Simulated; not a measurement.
Entries from a set of simulations; values are calculated unless marked as measured.

Simulated STM of Ag(221). The cell holds 14 atoms: 14 Ag. Its edges and angles: a = 2.892 Å, b = 8.676 Å, c = 25.862 Å, α = 90.0°, β = 90.0°, γ = 90.0°. Vacuum lies along c. The calculation used plane-wave DFT, PBEsol, built-in PAW; Tersoff-Hamann images (and 3 further levels or steps), with cutoff 420 eV, 20×8×1 k-mesh, Fermi-Dirac occupations, smearing width 0.05 eV, surface Ag(221), biases (-0.3, -1, -2, 0.3, 1, 2) V, heights (3, 5) Å in one of its runs. The work function is 4.39 eV. The filled states, sample bias -0.3 V, setpoint the mean density at 3 Å are corrugation 0.94 Å, highest over Ag and the filled states, sample bias -0.3 V, setpoint the mean density at 5 Å are corrugation 0.72 Å, highest 0.7 Å off the nearest upper atom (Ag). The filled states, sample bias -1 V, setpoint the mean density at 3 Å are corrugation 0.92 Å, highest over Ag. The filled states, sample bias -1 V, setpoint the mean density at 5 Å are corrugation 0.62 Å, highest over Ag and the filled states, sample bias -2 V, setpoint the mean density at 3 Å are corrugation 1.0 Å, highest over Ag. The filled states, sample bias -2 V, setpoint the mean density at 5 Å are corrugation 0.69 Å, highest over Ag and the empty states, sample bias +0.3 V, setpoint the mean density at 3 Å are corrugation 1.1 Å, highest over Ag. The empty states, sample bias +0.3 V, setpoint the mean density at 5 Å are corrugation 0.85 Å, highest over Ag and the empty states, sample bias +1 V, setpoint the mean density at 3 Å are corrugation 1.3 Å, highest over Ag. The empty states, sample bias +1 V, setpoint the mean density at 5 Å are corrugation 0.93 Å, highest over Ag. The empty states, sample bias +2 V, setpoint the mean density at 3 Å are corrugation 1.4 Å, highest over Ag and the empty states, sample bias +2 V, setpoint the mean density at 5 Å are corrugation 1.0 Å, highest over Ag. It took 6 runs, 19 min in all on 8 threads of Arm Neoverse N1, shared host (the runs of this entry). The bright spots lie over Ag or, by bias and height, over a point to the side of Ag in the filled states and over Ag in the empty states, with corrugations from 0.62 to 1.4 Å. Between 3 and 5 Å the density falls as exp(−2κz) with κ from 0.95 to 1.20 Å⁻¹, so the current drops by a factor of 6.6 to 11 per ångström. The program's warnings: xc potential rough in thin density. The in-plane cell was held at the value typed in, not relaxed. Spin-orbit coupling is left out, which matters for the bands of elements this heavy.

[Hosts, paths, dates, database ids (printed as entryN), source tags and the programs' standing remarks are cut or masked in the printed files.]
